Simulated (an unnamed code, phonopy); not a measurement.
# BiAs (hypothetical, Fm-3m): a volume series of phonon spectra, part 3 of 3

Aim: how the vibrations of BiAs (hypothetical) shift with volume, and the expansion that follows. The crystal structure is hypothetical: it was made by swapping elements on a known structure type.

unnamed code; DFT PBEsol, scalar-relativistic, plane waves, PAW.

So far, highest frequency (cm⁻¹): step 7 (phonons, V/V0 1) 172.

## 11. Lattice dynamics at this volume, V/V0 0.985

Phonons at this volume give one point of F(V, T); meshes stay fixed along the series.

Contents of input.yaml:

```yaml
crystal:
  lattice:
    - [0.0, 2.956444052, 2.956444052]
    - [2.956444052, 0.0, 2.956444052]
    - [2.956444052, 2.956444052, 0.0]
  atoms:
    - { symbol: Bi, position: [0.5, 0.5, 0.5] }
    - { symbol: As, position: [0.0, 0.0, 0.0] }
kpoints:
  mp_grid: { grid: [12, 12, 12] }
hamiltonian:
  xc: pbesol
scf:
  occupations: { method: gaussian, width: 0.01 }
output:
  eigenvalues: true
phonons:
  method: dfpt
  qmesh: [4, 4, 4]
  temperatures: { t_max: 1000, t_step: 50 }
  qpath:
    path:
      - [[0.0, 0.0, 0.0], [0.5, 0.0, 0.5], [0.625, 0.25, 0.625]]
      - [[0.375, 0.375, 0.75], [0.0, 0.0, 0.0], [0.5, 0.5, 0.5], [0.5, 0.25, 0.75], [0.5, 0.0, 0.5]]
    npoints: 10
```

Started as:

```
$ dft run input.yaml --threads 4 --pin off --max-ram 8192MiB --backend cpu --events-out ev --progress --plain --runs-dir out
```

Numbers of over 12 decimals in the logs are rounded to 6 here.

The log of the run:

```text
[...]
Crystal: 2 atoms, lattice volume = 51.682 Å³
Basis set: ecut = 420 eV, 965 PW (Γ), exchange–correlation on 60×60×60 points (8 copies of the dense FFT grid, shifted against one another)
Bands: 19, of which v1, the nominal top of the filled ones, is band 15 counted from 1 (14 counted from 0)
Symmetry: 48 space group operations
k-points: 72 of 1728
[...]
k-point 71: bands = [... 11 lower, 0.9003, 6.1481, 6.1481, 11.1239, 11.8928, 16.6264, 16.6264, 18.3916]
[...]
ASR residual: 3.828e-5 → 0.000e0 eV/Å²; symmetrization residual: 1.152e-5 eV/Å²
  ASR residual per site (eV/Å²): 3.83e-5 1.61e-5
  Γ frequencies (cm⁻¹): -124.31 -124.31 -124.31 0.00 0.00 0.00
--- Phonons (arbitrary-q DFPT): 8 irreducible q on the 4×4×4 mesh ---
[...]
interpolated dispersion: 62 rows × 6 modes
[...]
[key lines of the parts left out:]
SCF converged after 7 iterations
Free energy (F): -17055.010170 eV
Fermi energy:    11.220319 eV
```

The job ended after 11 min (4 threads of Arm Neoverse N1, shared host; peak memory 4.2 GiB).

No LO-TO term. Phonon branches along the path, in cm⁻¹:

| point | branch 1 | branch 2 | branch 3 | branch 4 | branch 5 | branch 6 |
| --- | --- | --- | --- | --- | --- | --- |
| Γ | -124 | -124 | -124 | 0 | 0 | 0 |
| halfway | 21 | 21 | 80 | 80 | 87 | 147 |
| X | 24 | 24 | 42 | 104 | 104 | 107 |
| halfway | 34 | 44 | 46 | 107 | 112 | 122 |
| U | 46 | 49 | 65 | 97 | 125 | 146 |
| jump to K | 46 | 49 | 65 | 97 | 125 | 146 |
| halfway | 37 | 65 | 87 | 93 | 147 | 162 |
| Γ | -124 | -124 | -124 | 0 | 0 | 0 |
| halfway | 52 | 52 | 74 | 135 | 135 | 158 |
| L | 78 | 78 | 113 | 148 | 148 | 162 |
| halfway | 55 | 63 | 92 | 124 | 124 | 151 |
| W | 42 | 42 | 83 | 105 | 105 | 146 |
| halfway | 41 | 46 | 54 | 107 | 109 | 134 |
| X | 24 | 24 | 42 | 104 | 104 | 107 |

The phonon branches as a text plot (rows in cm⁻¹):

```
    169 |                                    ****
    157 |                  *******          * ** ******
    144 |    ****        **  ****            *  *****  *******
    132 |        *      *  **    *         **       **        *
    119 |         **   ****       **                  **
    107 |   *       ******                 *   ******   *********
     94 |         **      * ********          *      ***
     82 |    *****         *   **         *  *  ****    ****
     69 |    **  *        * ******          * **   ****     *
     57 |   *     **    ** *     ***      ****       ***     *
     44 |  **       ************    *     **           **********
     32 |       ***** **        *****    *                    ***
     19 | ** ***     *            ** *  *                       *
      7 |                           *   * *
     -6 |* *                          **
    -18 |
    -31 |   *
    -43 |
    -56 |                           *
    -68 |                           *    *
    -81 |  *                             *
    -93 |
   -106 | *                          *
   -118 |**                           ***
         Γ           X  U|K            Γ         L        W     X
```

The lowest solved frequency is -124 cm⁻¹, so the cell is unstable here at these settings (gap near zero, smearing on, k-mesh not tested) and gives no valid free energy.

## 12. Single point at a scaled cell, V/V0 1.03

Symmetry fixes every atom, so a single point at the scaled cell gives the energy and pressure of this member.

The cell differs from the one that the last finished run ended in (a 4.181 → 4.244 Å, b 4.181 → 4.244 Å, c 4.181 → 4.244 Å).

input.yaml, the sections that differ from step 11:

```yaml
crystal:
  lattice:
    - [0.0, 3.0007973171, 3.0007973171]
    - [3.0007973171, 0.0, 3.0007973171]
    - [3.0007973171, 3.0007973171, 0.0]
  atoms:
    - { symbol: Bi, position: [0.5, 0.5, 0.5] }
    - { symbol: As, position: [0.0, 0.0, 0.0] }
output:
  forces: true
  stress: true
  eigenvalues: true
  write_density: true
  write_potential: true
  elf: true
  volumetric_format: npy
# kpoints, hamiltonian, scf: as in step 11
# phonons: removed
```

The log of the run:

```text
[...]
Crystal: 2 atoms, lattice volume = 54.043 Å³
Basis set: ecut = 420 eV, 1067 PW (Γ), exchange–correlation on 60×60×60 points (8 copies of the dense FFT grid, shifted against one another)
Bands: 19, of which v1, the nominal top of the filled ones, is band 15 counted from 1 (14 counted from 0)
Symmetry: 48 space group operations
[...]
k-points: 72 of 1728
[...]
--- Band table (eV; the first three rows and the last of 72) ---
  k-point 0: bands = [... 11 lower, 4.0355, 8.9356, 8.9356, 8.9356, 14.1991, 14.1991, 14.1991, 16.2563]
  k-point 1: bands = [... 11 lower, 3.7862, 8.9563, 8.9563, 9.0482, 13.7806, 13.8600, 13.8600, 16.0730]
  k-point 2: bands = [... 11 lower, 3.1367, 9.0243, 9.0243, 9.2976, 12.9514, 13.1143, 13.1143, 16.0106]
  k-point 71: bands = [... 11 lower, 0.3090, 5.6930, 5.6930, 10.3891, 11.1098, 15.8523, 15.8523, 17.3939]
[key lines of the parts left out:]
SCF converged after 6 iterations
Free energy (F): -17055.002936 eV
Fermi energy:    10.437262 eV
P = ⅓ Tr σ = -1.9677 GPa (-19.677 kbar)
```

Wall time 2.3 s (4 threads); peak memory 0.4 GiB; 8 s of CPU time.

The run ends at a pressure of -1.97 GPa.

## 13. Phonons, V/V0 1.03

Phonons at this volume give one point of F(V, T); meshes stay fixed along the series.

input.yaml, the sections that differ from step 12:

```yaml
output:
  eigenvalues: true
phonons:
  method: dfpt
  qmesh: [4, 4, 4]
  temperatures: { t_max: 1000, t_step: 50 }
  qpath:
    path:
      - [[0.0, 0.0, 0.0], [0.5, 0.0, 0.5], [0.625, 0.25, 0.625]]
      - [[0.375, 0.375, 0.75], [0.0, 0.0, 0.0], [0.5, 0.5, 0.5], [0.5, 0.25, 0.75], [0.5, 0.0, 0.5]]
    npoints: 10
# crystal, kpoints, hamiltonian, scf: as in step 12
```

The log of the run:

```text
[...]
Crystal: 2 atoms, lattice volume = 54.043 Å³
Basis set: ecut = 420 eV, 1067 PW (Γ), exchange–correlation on 60×60×60 points (8 copies of the dense FFT grid, shifted against one another)
Bands: 19, of which v1, the nominal top of the filled ones, is band 15 counted from 1 (14 counted from 0)
Symmetry: 48 space group operations
k-points: 72 of 1728
[...]
k-point 71: bands = [... 11 lower, 0.3090, 5.6930, 5.6930, 10.3891, 11.1098, 15.8523, 15.8523, 17.3939]
[...]
ASR residual: 3.989e-5 → 0.000e0 eV/Å²; symmetrization residual: 1.398e-5 eV/Å²
  ASR residual per site (eV/Å²): 3.99e-5 1.36e-5
  Γ frequencies (cm⁻¹): -135.66 -135.66 -135.66 0.00 0.00 0.00
--- Phonons (arbitrary-q DFPT): 8 irreducible q on the 4×4×4 mesh ---
[...]
interpolated dispersion: 62 rows × 6 modes
[...]
[key lines of the parts left out:]
SCF converged after 8 iterations
Free energy (F): -17055.002936 eV
Fermi energy:    10.437254 eV
```

Elapsed: 11 min, on 4 threads; peak memory 4.3 GiB.

The lowest solved frequency is -136 cm⁻¹, so the cell is unstable here at these settings (gap near zero, smearing on, k-mesh not tested) and gives no valid free energy.

## 14. A cell at another volume, V/V0 0.97

Symmetry fixes every atom, so a single point at the scaled cell gives the energy and pressure of this member.

The cell differs from the one that the last finished run ended in (a 4.244 → 4.160 Å, b 4.244 → 4.160 Å, c 4.244 → 4.160 Å).

input.yaml, the sections that differ from step 13:

```yaml
crystal:
  lattice:
    - [0.0, 2.9413598913, 2.9413598913]
    - [2.9413598913, 0.0, 2.9413598913]
    - [2.9413598913, 2.9413598913, 0.0]
  atoms:
    - { symbol: Bi, position: [0.5, 0.5, 0.5] }
    - { symbol: As, position: [0.0, 0.0, 0.0] }
output:
  forces: true
  stress: true
  eigenvalues: true
# kpoints, hamiltonian, scf: as in step 13
# phonons: removed
```

The log of the run:

```text
[...]
Crystal: 2 atoms, lattice volume = 50.895 Å³
Basis set: ecut = 420 eV, 965 PW (Γ), exchange–correlation on 60×60×60 points (8 copies of the dense FFT grid, shifted against one another)
Bands: 19, of which v1, the nominal top of the filled ones, is band 15 counted from 1 (14 counted from 0)
Symmetry: 48 space group operations
[...]
k-points: 72 of 1728
[...]
--- Band table (eV; the first three rows and the last of 72) ---
  k-point 0: bands = [... 11 lower, 5.3469, 9.7922, 9.7922, 9.7922, 15.3900, 15.3900, 15.3900, 17.2049]
  k-point 1: bands = [... 11 lower, 5.0398, 9.8135, 9.8135, 9.9481, 14.9423, 15.0142, 15.0142, 17.0041]
  k-point 2: bands = [... 11 lower, 4.2679, 9.8837, 9.8837, 10.2741, 14.0725, 14.2060, 14.2060, 16.9488]
  k-point 71: bands = [... 11 lower, 1.1080, 6.3089, 6.3089, 11.3844, 12.1702, 16.8933, 16.8933, 18.7499]
[key lines of the parts left out:]
SCF converged after 6 iterations
Free energy (F): -17055.001781 eV
Fermi energy:    11.484770 eV
P = ⅓ Tr σ = 2.3159 GPa (23.159 kbar)
```

The job ended after 1.7 s (4 threads; peak memory 0.39 GiB).

The run ends at a pressure of 2.32 GPa.

## 15. Phonons, V/V0 0.97

Phonons at this volume give one point of F(V, T); meshes stay fixed along the series.

input.yaml, the sections that differ from step 14:

```yaml
output:
  eigenvalues: true
phonons:
  method: dfpt
  qmesh: [4, 4, 4]
  temperatures: { t_max: 1000, t_step: 50 }
  qpath:
    path:
      - [[0.0, 0.0, 0.0], [0.5, 0.0, 0.5], [0.625, 0.25, 0.625]]
      - [[0.375, 0.375, 0.75], [0.0, 0.0, 0.0], [0.5, 0.5, 0.5], [0.5, 0.25, 0.75], [0.5, 0.0, 0.5]]
    npoints: 10
# crystal, kpoints, hamiltonian, scf: as in step 14
```

The log of the run:

```text
[...]
Crystal: 2 atoms, lattice volume = 50.895 Å³
Basis set: ecut = 420 eV, 965 PW (Γ), exchange–correlation on 60×60×60 points (8 copies of the dense FFT grid, shifted against one another)
Bands: 19, of which v1, the nominal top of the filled ones, is band 15 counted from 1 (14 counted from 0)
Symmetry: 48 space group operations
k-points: 72 of 1728
[...]
k-point 71: bands = [... 11 lower, 1.1080, 6.3089, 6.3089, 11.3844, 12.1702, 16.8933, 16.8933, 18.7499]
[...]
ASR residual: 8.231e-5 → 0.000e0 eV/Å²; symmetrization residual: 1.319e-5 eV/Å²
  ASR residual per site (eV/Å²): 8.23e-5 4.98e-6
  Γ frequencies (cm⁻¹): -119.53 -119.53 -119.53 0.00 0.00 0.00
--- Phonons (arbitrary-q DFPT): 8 irreducible q on the 4×4×4 mesh ---
[...]
interpolated dispersion: 62 rows × 6 modes
[...]
[key lines of the parts left out:]
SCF converged after 7 iterations
Free energy (F): -17055.001781 eV
Fermi energy:    11.484768 eV
```

The job ended after 11 min (4 threads; peak memory 4.1 GiB).

The lowest solved frequency is -120 cm⁻¹, so the cell is unstable here at these settings (gap near zero, smearing on, k-mesh not tested) and gives no valid free energy.

## 16. Single point at a scaled cell, V/V0 1.05

Symmetry fixes every atom, so a single point at the scaled cell gives the energy and pressure of this member.

The cell differs from the one that the last finished run ended in (a 4.160 → 4.271 Å, b 4.160 → 4.271 Å, c 4.160 → 4.271 Å).

input.yaml, the sections that differ from step 15:

```yaml
crystal:
  lattice:
    - [0.0, 3.0200955794, 3.0200955794]
    - [3.0200955794, 0.0, 3.0200955794]
    - [3.0200955794, 3.0200955794, 0.0]
  atoms:
    - { symbol: Bi, position: [0.5, 0.5, 0.5] }
    - { symbol: As, position: [0.0, 0.0, 0.0] }
output:
  forces: true
  stress: true
  eigenvalues: true
# kpoints, hamiltonian, scf: as in step 15
# phonons: removed
```

The log of the run:

```text
[...]
Crystal: 2 atoms, lattice volume = 55.092 Å³
Basis set: ecut = 420 eV, 1067 PW (Γ), exchange–correlation on 60×60×60 points (8 copies of the dense FFT grid, shifted against one another)
Bands: 19, of which v1, the nominal top of the filled ones, is band 15 counted from 1 (14 counted from 0)
Symmetry: 48 space group operations
[...]
k-points: 72 of 1728
[...]
--- Band table (eV; the first three rows and the last of 72) ---
  k-point 0: bands = [... 11 lower, 3.6329, 8.6712, 8.6712, 8.6712, 13.8303, 13.8303, 13.8303, 15.9638]
  k-point 1: bands = [... 11 lower, 3.3992, 8.6917, 8.6917, 8.7725, 13.4201, 13.5024, 13.5024, 15.7857]
  k-point 2: bands = [... 11 lower, 2.7848, 8.7591, 8.7591, 9.0007, 12.6036, 12.7761, 12.7761, 15.7213]
  k-point 71: bands = [... 11 lower, 0.0610, 5.5030, 5.5030, 10.0834, 10.7836, 15.5187, 15.5187, 16.9863]
[key lines of the parts left out:]
SCF converged after 6 iterations
Free energy (F): -17054.986240 eV
Fermi energy:    10.113617 eV
P = ⅓ Tr σ = -3.1092 GPa (-31.092 kbar)
```

Wall time 1.8 s (4 threads); peak memory 0.39 GiB.

The run ends at a pressure of -3.11 GPa.

## 17. Lattice dynamics at this volume, V/V0 1.05

Phonons at this volume give one point of F(V, T); meshes stay fixed along the series.

input.yaml, the sections that differ from step 16:

```yaml
output:
  eigenvalues: true
phonons:
  method: dfpt
  qmesh: [4, 4, 4]
  temperatures: { t_max: 1000, t_step: 50 }
  qpath:
    path:
      - [[0.0, 0.0, 0.0], [0.5, 0.0, 0.5], [0.625, 0.25, 0.625]]
      - [[0.375, 0.375, 0.75], [0.0, 0.0, 0.0], [0.5, 0.5, 0.5], [0.5, 0.25, 0.75], [0.5, 0.0, 0.5]]
    npoints: 10
# crystal, kpoints, hamiltonian, scf: as in step 16
```

The log of the run:

```text
[...]
Crystal: 2 atoms, lattice volume = 55.092 Å³
Basis set: ecut = 420 eV, 1067 PW (Γ), exchange–correlation on 60×60×60 points (8 copies of the dense FFT grid, shifted against one another)
Bands: 19, of which v1, the nominal top of the filled ones, is band 15 counted from 1 (14 counted from 0)
Symmetry: 48 space group operations
k-points: 72 of 1728
[...]
k-point 71: bands = [... 11 lower, 0.0609, 5.5030, 5.5030, 10.0833, 10.7836, 15.5187, 15.5187, 16.9863]
[...]
ASR residual: 4.785e-5 → 0.000e0 eV/Å²; symmetrization residual: 1.166e-5 eV/Å²
  ASR residual per site (eV/Å²): 4.79e-5 2.57e-5
  Γ frequencies (cm⁻¹): -139.94 -139.94 -139.94 0.00 0.00 0.00
--- Phonons (arbitrary-q DFPT): 8 irreducible q on the 4×4×4 mesh ---
[...]
interpolated dispersion: 62 rows × 6 modes
[...]
[key lines of the parts left out:]
SCF converged after 8 iterations
Free energy (F): -17054.986240 eV
Fermi energy:    10.113608 eV
```

Run time: 11 min. Hardware: 4 threads; peak memory 4.4 GiB; 44 min of CPU time.

No LO-TO term. The phonon branches at the labelled points (cm⁻¹):

| point | branch 1 | branch 2 | branch 3 | branch 4 | branch 5 | branch 6 |
| --- | --- | --- | --- | --- | --- | --- |
| Γ | -140 | -140 | -140 | 0 | 0 | 0 |
| halfway | -33 | -33 | 49 | 49 | 76 | 132 |
| X | -7 | -7 | 23 | 76 | 76 | 80 |
| halfway | 26 | 27 | 39 | 82 | 86 | 96 |
| U | 19 | 41 | 60 | 76 | 105 | 127 |
| jump to K | 19 | 41 | 60 | 76 | 105 | 127 |
| halfway | 27 | 57 | 67 | 77 | 130 | 146 |
| Γ | -140 | -140 | -140 | 0 | 0 | 0 |
| halfway | 45 | 45 | 68 | 116 | 116 | 140 |
| L | 69 | 69 | 102 | 132 | 132 | 147 |
| halfway | 47 | 56 | 84 | 103 | 106 | 135 |
| W | 30 | 30 | 73 | 78 | 78 | 131 |
| halfway | 28 | 33 | 47 | 82 | 83 | 114 |
| X | -7 | -7 | 23 | 76 | 76 | 80 |

The phonon branches as a text plot (rows in cm⁻¹):

```
    154 |                                    ****
    141 |                   *****           * ** ******
    129 |    ****         **   ***           *  ****   ******
    116 |        *       * ****  *          *       **       *
    104 |         **    ***                *    ****  *       *
     91 |   *       *  **    ***  **           *    ** **
     79 |      **   ******* *   * **       * **       ***********
     66 |    **  ***       * *****          *  *******     **
     54 |   *  ***      *** ***** **      ** **     ****     *
     41 |  * **   **   * ***     ****     * *         ***     *
     29 |  **       ******      * ***    ***             ********
     16 | *           *   *    * *   *  *                      **
      4 |*          * *               **                        *
     -9 |         ** *
    -21 |        *         *
    -34 |      **           ***
    -46 |    **                   **
    -59 |  *                              *
    -71 |   *                       *
    -84 |                           *
    -96 |                           *    *
   -109 |  *                             *
   -121 | *                          *
   -134 |**                          ****
         Γ           X  U|K            Γ         L        W     X
```

The lowest solved frequency is -140 cm⁻¹, so the cell is unstable here at these settings (gap near zero, smearing on, k-mesh not tested) and gives no valid free energy.

## 18. Mode Grüneisen parameters

This step: DFT PBEsol, scalar-relativistic, plane waves, PAW (phonopy 4.10.0).

Volume series, by row:

| V/V0 | V (Å³/atom) | pressure (GPa) | E - E0 (meV/atom) | gap (eV) | zero-point energy (meV/atom) | lowest on the path (cm⁻¹) | highest at Gamma without the LO-TO term (cm⁻¹) |
| --- | --- | --- | --- | --- | --- | --- | --- |
| 0.97 | 25.45 | 2.316 | 5.549 | 0.021 | - | -119.5 | 0 |
| 0.985 | 25.84 | 1.113 | 1.349 | 0.058 | - | -124.3 | 0 |
| 1 | 26.23 | 0 | 0 | 0.089 | - | -128.4 | 0 |
| 1.015 | 26.63 | -1.025 | 1.275 | 0.084 | - | -132.2 | 0 |
| 1.03 | 27.02 | -1.968 | 4.966 | 0.079 | - | -135.7 | 0 |
| 1.05 | 27.55 | -3.109 | 13.31 | 0.058 | - | -139.9 | 0 |

Optical frequency at Gamma without the LO-TO term, mode 1 against V/V0:

| V/V0 | optical frequency at Gamma without the LO-TO term, mode 1 (cm⁻¹) |
| --- | --- |
| 0.9700 | -120 |
| 0.9850 | -124 |
| 1.0000 | -128 |
| 1.0150 | -132 |
| 1.0300 | -136 |
| 1.0500 | -140 |

## 19. Results

```json
{"lowest frequency over the volumes": "-140 cm⁻¹"}
```

In words: Imaginary modes appear at V/V0 = 0.97, 0.985, 1, 1.015, 1.03 and 1.05, so too few stable volumes remain for a free-energy fit. Mode Grüneisen parameters diverge near a vanishing branch and are not given. The gap is near zero in part of this series and the runs use smearing, so partly filled states at the band edge can make or hide a soft mode on these k-meshes; denser meshes were not tried. The softest solved mode at V/V0 = 1.05 is 140i cm⁻¹ at q = (0, 0, 0), and 3 of 8 solved wavevectors carry a mode beyond 8i cm⁻¹. The PAW files were made for PBE and are used here under another functional, for which the program regenerates the frozen cores.

[Logs are printed without paths, hosts, clocks, repeated set-up lines and the standing remarks that a program may print on its own settings, such as how far it seeks lower states.]

[Hosts, paths, dates, database ids (printed as entryN), source tags and the programs' standing remarks are cut or masked in the printed files.]

[A step with changed settings may run another functional than the one named; its input shows which.]

[Of the runs on displaced cells, only some may be shown.]
